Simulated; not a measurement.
**Simulated STM of Re(0001)-(2x1)-Au surface alloy**

What would an STM show on Re(0001)-(2x1)-Au surface alloy at several biases?

Calculated with an electronic-structure code; plane-wave DFT, PBE-D3(BJ), built-in PAW, in the first sound run; inputs show where later runs differ.

## Step 1: The structure

The cell holds 8 atoms: 7 Re and 1 Au. Cell: a = 5.520 Å, b = 2.760 Å, c = 23.986 Å, α = 90.0°, β = 90.0°, γ = 60.0°. Vacuum lies along c.

## Step 2: Relaxing the slab

The structure is relaxed first, because levels and dipoles at a surface follow the positions of the outer atoms.

input.yaml reads:

```yaml
crystal:
  lattice:
    - [5.52, 0.0, 0.0]
    - [1.38, 2.3902301144, 0.0]
    - [0.0, 0.0, 23.9861]
  atoms:
    - { symbol: Re, position: [0.33333333, 0.66666667, 0.3543719071] }
    - { symbol: Re, position: [0.83333333, 0.66666667, 0.3543719071] }
    - { symbol: Re, position: [0.0, 0.0, 0.4472882211] }
    - { symbol: Re, position: [0.5, 0.0, 0.4472882211] }
    - { symbol: Re, position: [0.33333333, 0.66666667, 0.5402045351] }
    - { symbol: Re, position: [0.83333333, 0.66666667, 0.5402045351] }
    - { symbol: Re, position: [0.0, 0.0, 0.6331208492] }
    - { symbol: Au, position: [0.5, 0.0, 0.6456280929] }
kpoints:
  mp_grid: { grid: [6, 11, 1] }
hamiltonian:
  xc: pbe
  dispersion: d3bj
scf:
  occupations: { method: fermi_dirac, width: 0.1 }
  convergence: { dr2_threshold: 1.0e-08 }
efield:
  axis: 3
  dipole_correction: true
  ramp_position: 0.97
  ramp_width: 0.06
relax:
  f_tol: 0.015
  max_steps: 90
  constraints: [{ sites: [0, 1, 2, 3] }]
output:
  write_potential: true
  write_density: true
  volumetric_format: npy
```

Launch:

```console
$ dft run input.yaml --threads 4 --pin off --max-ram 6144MiB --backend cpu --events-out ev --progress --plain --runs-dir out
```

Numbers of over 12 decimals in the logs are rounded to 6 here.

The program printed:

```text
Warning: crystal.symmetry: narrowed to the stabiliser of the k-point mesh — unitary ops 2 → 1; excluded 1 operation that carries a point of the 6×11×1 mesh (shift [0, 0, 0]) off the mesh (the run samples exactly the mesh kpoints.mp_grid names, as under crystal.symmetry.detect: false, and its converged state has the mesh's symmetry, not the crystal's; ε∞, the Born charges and the force constants of a linear response (`dielectric:` by the response, `phonons.method: dfpt`) are averaged over those of the crystal's operations that the state keeps within a tolerance, where `mesh_tensors`, `unaveraged_element` or `gamma_mean_max_change_ev_ang2` stands beside them; [rest of the remark cut]
Engine: dft, aarch64-unknown-linux-gnu
Pseudopotentials: kind: paw
Pseudopotential: Re, paw, valence charge 15, recommended cutoff 420 eV (normal), Re.paw
Pseudopotential: Au, paw, valence charge 19, recommended cutoff 420 eV (normal), Au.paw
Functional definition: PBE
  parameter kappa = 0.804
  parameter beta = 0.066725
  exchange = pbe_x(kappa = kappa, mu = beta*pi^2/3)
  correlation = pbe_c(beta = beta)
Crystal: 8 atoms, lattice volume = 316.474 Å³
Basis set: ecut = 420 eV, 6179 PW (Γ), exchange–correlation on 80×40×324 points (8 copies of the dense FFT grid, shifted against one another)
Bands: 75, of which v1, the nominal top of the filled ones, is band 62 counted from 1 (61 counted from 0)
Symmetry: 1 space group operations
k-points: 34 of 66 (time reversal used)
Non-local potential: Re, projectors of the file, l = 0: 3, l = 1: 2, l = 2: 2, l = 3: 1
Non-local potential: Au, projectors of the file, l = 0: 3, l = 1: 2, l = 2: 2, l = 3: 1
PAW form: soft (Blöchl's): semilocal exchange-correlation on the pseudo side does not see the compensation charge
PAW one-centre angular grid: Re, 590 points (default); XC on 64 Gauss nodes
PAW one-centre angular grid: Au, 590 points (default); XC on 64 Gauss nodes
Initial density: superposition of atomic densities (neutral atoms: chi_scale 0, normalization atom), corrected by the library's trained network
Initial wavefunctions: pseudopotential atomic-orbital guess
Functional: x = pbe(κ = 0.804, μ = 0.219515), c = pbe(β = 0.066725)
SCF iter   1: F=—  HF=-89225.238298 eV  |F-HF|=—  |Δ(HF+E_count)|=         —  Δρ=9.05e-3  dr2=3.54e0  ethr=1.77e-3  p=-0.012 e·Å  D=-6.94e-3 V/Å  ΔV_dip=0.17 eV  dr2_dipole=1.11e0  V_vac-E_F(+/−)=5.08/4.92 eV  ⟨swp⟩=8.5  Hψ=12090  notcnv=0
efield: sawtooth ramp at fractional position 0.9700 (set: `efield.ramp_position`, or a place that a band, a saddle search or an elastic batch's reference lends), width 0.0600; the density the first Hamiltonian is built on has a dipole p = -0.012 e·Å; the dipole correction subtracts the counter field D = -6.94e-3 V/Å, which shifts the + side's vacuum level by +0.17 eV against the − side's; the planar-averaged density in the ramp window peaks in size at 1.7e-5 e/Å³
preconditioner: auto → LDOS  [metal: Δε(μ)=0.005 eV  Ē_g=5.239 eV  σ=0.100 eV  W_gap=0.01  n_scr=52 (ndim 8)  ℏωp=16.2 eV  f_vac=0.557  D(μ)=7.25/eV (n_scr^D=36)  β→1.0]
SCF iter   2: F=—  HF=-89225.176185 eV  |F-HF|=—  |Δ(HF+E_count)|=   6.21e-2  Δρ=3.00e-3  dr2=8.19e-2  ethr=1.77e-3  p=-0.009 e·Å  D=-5.16e-3 V/Å  ΔV_dip=0.12 eV  dr2_dipole=4.06e-4  V_vac-E_F(+/−)=5.11/4.98 eV  ⟨swp⟩=2.0  Hψ=3098  notcnv=0  defer=2
SCF iter   3: F=—  HF=-89225.173125 eV  |F-HF|=—  |Δ(HF+E_count)|=   3.06e-3  Δρ=1.19e-3  dr2=2.07e-2  ethr=6.60e-5  p=-0.002 e·Å  D=-1.42e-3 V/Å  ΔV_dip=0.03 eV  dr2_dipole=1.76e-3  V_vac-E_F(+/−)=5.09/5.05 eV  ⟨swp⟩=2.2  Hψ=4126  notcnv=0  defer=11
SCF iter   4: F=—  HF=-89225.170890 eV  |F-HF|=—  |Δ(HF+E_count)|=   2.23e-3  Δρ=2.79e-4  dr2=8.00e-4  ethr=1.67e-5  p=-0.003 e·Å  D=-1.84e-3 V/Å  ΔV_dip=0.04 eV  dr2_dipole=9.25e-5  V_vac-E_F(+/−)=5.08/5.04 eV  ⟨swp⟩=2.1  Hψ=3615  notcnv=0  defer=11
SCF iter   5: F=—  HF=-89225.170831 eV  |F-HF|=—  |Δ(HF+E_count)|=   5.89e-5  Δρ=8.21e-5  dr2=3.98e-5  ethr=6.45e-7  p=-0.003 e·Å  D=-1.75e-3 V/Å  ΔV_dip=0.04 eV  dr2_dipole=5.52e-6  V_vac-E_F(+/−)=5.08/5.04 eV  ⟨swp⟩=2.9  Hψ=4822  notcnv=0  defer=11
SCF iter   6: F=—  HF=-89225.170744 eV  |F-HF|=—  |Δ(HF+E_count)|=   8.78e-5  Δρ=2.81e-5  dr2=4.40e-6  ethr=3.21e-8  p=-0.003 e·Å  D=-1.61e-3 V/Å  ΔV_dip=0.04 eV  dr2_dipole=7.51e-8  V_vac-E_F(+/−)=5.08/5.04 eV  ⟨swp⟩=2.2  Hψ=3820  notcnv=0  defer=11
SCF iter   7: F=—  HF=-89225.171131 eV  |F-HF|=—  |Δ(HF+E_count)|=   3.87e-4  Δρ=1.09e-5  dr2=1.06e-6  ethr=3.55e-9  p=-0.003 e·Å  D=-1.60e-3 V/Å  ΔV_dip=0.04 eV  dr2_dipole=1.36e-8  V_vac-E_F(+/−)=5.08/5.04 eV  ⟨swp⟩=3.1  Hψ=4862  notcnv=0  defer=5
SCF iter   8: F=—  HF=-89225.171131 eV  |F-HF|=—  |Δ(HF+E_count)|=   3.41e-7  Δρ=3.40e-6  dr2=5.35e-8  ethr=8.56e-10  p=-0.003 e·Å  D=-1.58e-3 V/Å  ΔV_dip=0.04 eV  dr2_dipole=1.06e-9  V_vac-E_F(+/−)=5.08/5.04 eV  ⟨swp⟩=2.5  Hψ=3938  notcnv=0  defer=5
SCF iter   9: F=-89225.171131 eV  HF=-89225.171131 eV  |F-HF|=1.22e-8  |Δ(HF+E_count)|=   6.14e-8  Δρ=9.80e-7  dr2=5.97e-9  ethr=8.06e-12  p=-0.003 e·Å  D=-1.57e-3 V/Å  ΔV_dip=0.04 eV  dr2_dipole=5.80e-10  V_vac-E_F(+/−)=5.08/5.04 eV  ⟨swp⟩=11.5  Hψ=19830  notcnv=0
SCF 1 converged in 9 iterations: F = -89225.171131 eV  dr2 = 5.97e-9
  greatest PAW one-centre occupation: 1.000 electrons in one spin orbital (limit 2), on the Au atom at site 7 (counted from 0), in its partial waves of l = 0
relax step   1: F+E_penalty+E_count = -89225.17113121 eV  Δ(F+E_penalty+E_count) = +0.000e0 eV  max|allowed force component| = 1.851e0 eV/Å  Δτ_max = 0.0000 Å  (9 SCF iters, accepted)
Initial density: handed on by an earlier stage of this run
Initial wavefunctions: those handed on with the density
iter 1 solved again at ethr=4.29e-4 eV; its pass at ethr=3.10e-3 eV (dr2=5.32e-1 eV) is discarded
SCF iter   1: F=—  HF=-89225.389654 eV  |F-HF|=—  |Δ(HF+E_count)|=         —  Δρ=1.08e-2  dr2=5.38e-1  ethr=4.29e-4  p=-0.003 e·Å  D=-1.58e-3 V/Å  ΔV_dip=0.04 eV  dr2_dipole=2.25e-2  V_vac-E_F(+/−)=5.09/5.06 eV  ⟨swp⟩=1.9  Hψ=10185  notcnv=0  defer=13
efield: sawtooth ramp at fractional position 0.9700 (set: `efield.ramp_position`, or a place that a band, a saddle search or an elastic batch's reference lends), width 0.0600; the density the first Hamiltonian is built on has a dipole p = -0.003 e·Å; the dipole correction subtracts the counter field D = -1.58e-3 V/Å, which shifts the + side's vacuum level by +0.04 eV against the − side's; the planar-averaged density in the ramp window peaks in size at 5.1e-6 e/Å³
[...]
SCF iter   6: F=—  HF=-89225.368769 eV  |F-HF|=—  |Δ(HF+E_count)|=   7.92e-5  Δρ=2.44e-5  dr2=5.12e-6  ethr=4.83e-8  p=0.002 e·Å  D=9.75e-4 V/Å  ΔV_dip=-0.02 eV  dr2_dipole=4.01e-7  V_vac-E_F(+/−)=5.03/5.05 eV  ⟨swp⟩=3.2  Hψ=4477  notcnv=0  defer=18
SCF iter   7: F=—  HF=-89225.369140 eV  |F-HF|=—  |Δ(HF+E_count)|=   3.71e-4  Δρ=1.05e-5  dr2=1.19e-6  ethr=4.13e-9  p=0.002 e·Å  D=9.88e-4 V/Å  ΔV_dip=-0.02 eV  dr2_dipole=1.28e-7  V_vac-E_F(+/−)=5.03/5.05 eV  ⟨swp⟩=2.2  Hψ=3770  notcnv=0  defer=17
SCF iter   8: F=—  HF=-89225.369140 eV  |F-HF|=—  |Δ(HF+E_count)|=   3.94e-7  Δρ=3.89e-6  dr2=1.42e-7  ethr=9.62e-10  p=0.002 e·Å  D=1.01e-3 V/Å  ΔV_dip=-0.02 eV  dr2_dipole=1.00e-8  V_vac-E_F(+/−)=5.03/5.05 eV  ⟨swp⟩=2.3  Hψ=3736  notcnv=0  defer=17
SCF iter   9: F=—  HF=-89225.369140 eV  |F-HF|=—  |Δ(HF+E_count)|=   8.48e-9  Δρ=1.37e-6  dr2=1.00e-8  ethr=8.06e-12  p=0.002 e·Å  D=1.02e-3 V/Å  ΔV_dip=-0.02 eV  dr2_dipole=4.90e-10  V_vac-E_F(+/−)=5.03/5.05 eV  ⟨swp⟩=8.9  Hψ=20969  notcnv=0
SCF iter  10: F=-89225.369140 eV  HF=-89225.369140 eV  |F-HF|=1.00e-8  |Δ(HF+E_count)|=   3.13e-8  Δρ=4.46e-7  dr2=5.26e-10  ethr=8.06e-12  p=0.002 e·Å  D=1.02e-3 V/Å  ΔV_dip=-0.02 eV  dr2_dipole=2.55e-11  V_vac-E_F(+/−)=5.03/5.05 eV  ⟨swp⟩=10.0  Hψ=17287  notcnv=0
SCF 3 converged in 10 iterations: F = -89225.369140 eV  dr2 = 5.26e-10
relax step   3: F+E_penalty+E_count = -89225.36914026 eV  Δ(F+E_penalty+E_count) = -4.945e-2 eV  max|allowed force component| = 1.257e-1 eV/Å  Δτ_max = 0.1017 Å  (10 SCF iters, accepted)
[...]
relax step   4: F+E_penalty+E_count = -89225.37308246 eV  Δ(F+E_penalty+E_count) = -3.942e-3 eV  max|allowed force component| = 5.304e-2 eV/Å  Δτ_max = 0.0456 Å  (9 SCF iters, accepted)
SCF iter   1: F=—  HF=-89225.373297 eV  |F-HF|=—  |Δ(HF+E_count)|=         —  Δρ=3.41e-4  dr2=6.22e-4  ethr=1.11e-5  p=0.000 e·Å  D=2.63e-4 V/Å  ΔV_dip=-0.01 eV  dr2_dipole=4.48e-5  V_vac-E_F(+/−)=5.05/5.06 eV  ⟨swp⟩=2.2  Hψ=4498  notcnv=0  defer=17
efield: sawtooth ramp at fractional position 0.9700 (set: `efield.ramp_position`, or a place that a band, a saddle search or an elastic batch's reference lends), width 0.0600; the density the first Hamiltonian is built on has a dipole p = 0.000 e·Å; the dipole correction subtracts the counter field D = 2.63e-4 V/Å, which shifts the + side's vacuum level by -0.01 eV against the − side's; the planar-averaged density in the ramp window peaks in size at 2.1e-6 e/Å³
preconditioner: auto → LDOS  [metal: Δε(μ)=0.025 eV  Ē_g=5.398 eV  σ=0.100 eV  W_gap=0.06  n_scr=52 (ndim 8)  ℏωp=16.2 eV  f_vac=0.563  D(μ)=6.92/eV (n_scr^D=36)  β→1.0]
SCF iter   2: F=—  HF=-89225.373233 eV  |F-HF|=—  |Δ(HF+E_count)|=   6.39e-5  Δρ=2.07e-4  dr2=2.27e-4  ethr=5.01e-7  p=0.001 e·Å  D=2.93e-4 V/Å  ΔV_dip=-0.01 eV  dr2_dipole=2.16e-6  V_vac-E_F(+/−)=5.05/5.06 eV  ⟨swp⟩=3.0  Hψ=5447  notcnv=0  defer=17
SCF iter   3: F=—  HF=-89225.373186 eV  |F-HF|=—  |Δ(HF+E_count)|=   4.73e-5  Δρ=5.47e-5  dr2=1.73e-5  ethr=1.83e-7  p=0.001 e·Å  D=4.47e-4 V/Å  ΔV_dip=-0.01 eV  dr2_dipole=4.88e-7  V_vac-E_F(+/−)=5.05/5.06 eV  ⟨swp⟩=2.7  Hψ=4490  notcnv=0  defer=17
SCF iter   4: F=—  HF=-89225.373064 eV  |F-HF|=—  |Δ(HF+E_count)|=   1.22e-4  Δρ=1.02e-5  dr2=1.15e-6  ethr=1.39e-8  p=0.001 e·Å  D=4.41e-4 V/Å  ΔV_dip=-0.01 eV  dr2_dipole=1.25e-7  V_vac-E_F(+/−)=5.05/5.06 eV  ⟨swp⟩=3.0  Hψ=5258  notcnv=0  defer=17
SCF iter   5: F=—  HF=-89225.373437 eV  |F-HF|=—  |Δ(HF+E_count)|=   3.73e-4  Δρ=3.89e-6  dr2=1.34e-7  ethr=9.29e-10  p=0.001 e·Å  D=4.53e-4 V/Å  ΔV_dip=-0.01 eV  dr2_dipole=7.82e-9  V_vac-E_F(+/−)=5.05/5.06 eV  ⟨swp⟩=2.2  Hψ=4398  notcnv=0  defer=17
SCF iter   6: F=—  HF=-89225.373437 eV  |F-HF|=—  |Δ(HF+E_count)|=   1.09e-7  Δρ=1.48e-6  dr2=1.28e-8  ethr=1.08e-10  p=0.001 e·Å  D=4.61e-4 V/Å  ΔV_dip=-0.01 eV  dr2_dipole=1.45e-9  V_vac-E_F(+/−)=5.05/5.06 eV  ⟨swp⟩=3.0  Hψ=4406  notcnv=0  defer=17
SCF iter   7: F=-89225.373437 eV  HF=-89225.373437 eV  |F-HF|=6.00e-9  |Δ(HF+E_count)|=   2.15e-8  Δρ=5.10e-7  dr2=9.36e-10  ethr=8.06e-12  p=0.001 e·Å  D=4.64e-4 V/Å  ΔV_dip=-0.01 eV  dr2_dipole=4.64e-12  V_vac-E_F(+/−)=5.05/5.06 eV  ⟨swp⟩=10.6  Hψ=17737  notcnv=0
SCF 5 converged in 7 iterations: F = -89225.373437 eV  dr2 = 9.36e-10
relax step   5: F+E_penalty+E_count = -89225.37343716 eV  Δ(F+E_penalty+E_count) = -3.547e-4 eV  max|allowed force component| = 6.608e-3 eV/Å  Δτ_max = 0.0087 Å  (7 SCF iters, accepted)
NSCF: frozen V_eff on 34 k-points
the band table was solved once a step of the walk had ended and its energy, with any forces and stress, was formed, with the checks that follow a solve (11858 applications of the Hamiltonian). They found nothing against the state; the energy, forces and stress were not computed again (output.eigenvalues in the input reference)
SCF converged after 7 iterations
Free energy (F): -89225.373437 eV
Harris-Foulkes:  -89225.373437 eV  (|F-HF|=6.00e-9)
Internal energy: -89225.147910 eV  (E = F + TS)
E sigma→0 (E₀):  -89225.260674 eV
Entropy (-TS):   -0.225527 eV (-28.191 meV/atom)
Fermi energy:    5.928232 eV
Dipole field:    D = 0.000466 V/Å  (p = 0.000815 e·Å, saw-weighted, corrected)
Work function:   Φ+ = 5.0470 eV   Φ− = 5.0582 eV
Levels:          The Fermi level and band energies are counted from a zero that moves with the ramp; work functions are not
--- Per-component energies (eV) ---
  E_band       = -2900.549722
  E_kinetic    = 4379.487264
  E_local      = -174459.339263  (includes V_loc(G=0)·N_el)
  E_nonlocal   = 417.110425
  E_hartree    = 85260.886964
  E_xc         = -3049.385806
  E_vxc        = -2395.326644  (∫ρ·V_xc dr)
  E_paw        = -70318.990499  (= ΣΔE_a)
  E_vpaw       = -1364.255114  (= ΣTr[D̂ρ^β])
  E_aug_tail   = 0.000908  (compensation charges beyond the density's cutoff)
  E_efield     = 0.000000  (sawtooth field / dipole correction)
  E_vefield    = 0.002148  (∫n·V_field dr)
  E_ewald      = 68548.922908
  E_disp       = -3.840812  (pairwise vdW)
  E_smearing   = -0.225527  (= −TS)
  E_closure    = 0.000000  (closes the sum)
  Σ components = -89225.373437   (vs F -89225.373437, Δ=0.00e0)
--- Forces (eV/Å), atoms counted from 1 ---
  atom   1  Re    -0.04572412     0.01688125     1.26610464
  atom   2  Re     0.05053857    -0.02324291     0.75791109
  atom   3  Re     0.30187066    -0.17326997    -0.51006696
  atom   4  Re    -0.30598837     0.17922521    -1.51428365
  atom   5  Re    -0.00423351     0.00242837     0.00194085
  atom   6  Re    -0.00075233     0.00050216    -0.00121213
  atom   7  Re    -0.00231775     0.00122248    -0.00192740
  atom   8  Au     0.00660776    -0.00374691     0.00153100
  max |Σ_I F_I| component: 2.56e-6 eV/Å
--- Band table (eV; the first three rows and the last of 34) ---
  k-point 0: bands = [... 58 lower, 5.0564, 5.3410, 5.4261, 5.7645, 6.1236, 6.3631, 6.6331, 6.9290, ... 9 higher]
  k-point 1: bands = [... 58 lower, 5.0843, 5.2363, 5.3987, 5.4904, 5.6825, 5.9450, 6.4759, 6.6366, ... 9 higher]
  k-point 2: bands = [... 58 lower, 4.9630, 5.0436, 5.2685, 5.3318, 5.4148, 5.8840, 6.1447, 6.3368, ... 9 higher]
  k-point 33: bands = [... 58 lower, 4.7838, 4.9265, 5.3041, 5.9588, 6.3187, 6.7587, 7.0692, 7.5017, ... 9 higher]
--- Relaxed structure (5 steps of the walk, 5 accepted, 0 SCFs on fresh bases) ---
  F+E_penalty+E_count = -89225.37343716 eV   max|allowed force component| = 6.608e-3 eV/Å
  atoms:
    - { symbol: Re, position: [0.33333333, 0.66666667, 0.354372] }
    - { symbol: Re, position: [0.833333, 0.666667, 0.354372] }
    - { symbol: Re, position: [0.0, 0.0, 0.4472882211] }
    - { symbol: Re, position: [0.5, 0, 0.4472882211] }
    - { symbol: Re, position: [0.336901, 0.663031, 0.539822] }
    - { symbol: Re, position: [0.829627, 0.670200, 0.540229] }
    - { symbol: Re, position: [0.00431929, -0.00397906, 0.625757] }
    - { symbol: Au, position: [0.502253, -0.00238102, 0.640577] }
```

It took 92 s on 4 threads of Arm Neoverse V2, shared host; peak memory 1.1 GiB.

Relaxation path:

| step | energy less that of the first step (eV) | largest force component (eV/Å) |
| --- | --- | --- |
| 1 | 0.0000 | 1.8515 |
| 2 | -0.1486 | 0.9758 |
| 3 | -0.1980 | 0.1257 |
| 4 | -0.2020 | 0.0530 |
| 5 | -0.2023 | 0.0066 |

The atoms that moved most (Å):

| atom | dx | dy | dz | length |
| --- | --- | --- | --- | --- |
| Re7 | 0.018 | -0.010 | -0.177 | 0.178 |
| Au8 | 0.009 | -0.006 | -0.121 | 0.122 |
| Re5 | 0.015 | -0.009 | -0.009 | 0.019 |
| Re6 | -0.016 | 0.008 | 0.001 | 0.018 |

This step gave:

* energy at zero smearing: -89225.2607 eV
* work function, upper face: 5.047 eV
* dipole along the normal: 8.15e-4 e·Å

The relaxation took 5 steps and lowered the energy by 0.20 eV; the largest force on the free atoms ends at 0.0066 eV/Å.

The work function of the upper face is 5.05 eV.

(Continued in part 2 of 3.)

[Logs are printed without paths, hosts, clocks, repeated set-up lines and the standing remarks that a program may print on its own settings, such as how far it seeks lower states.]

[Hosts, paths, dates, database ids (printed as entryN), source tags and the programs' standing remarks are cut or masked in the printed files.]
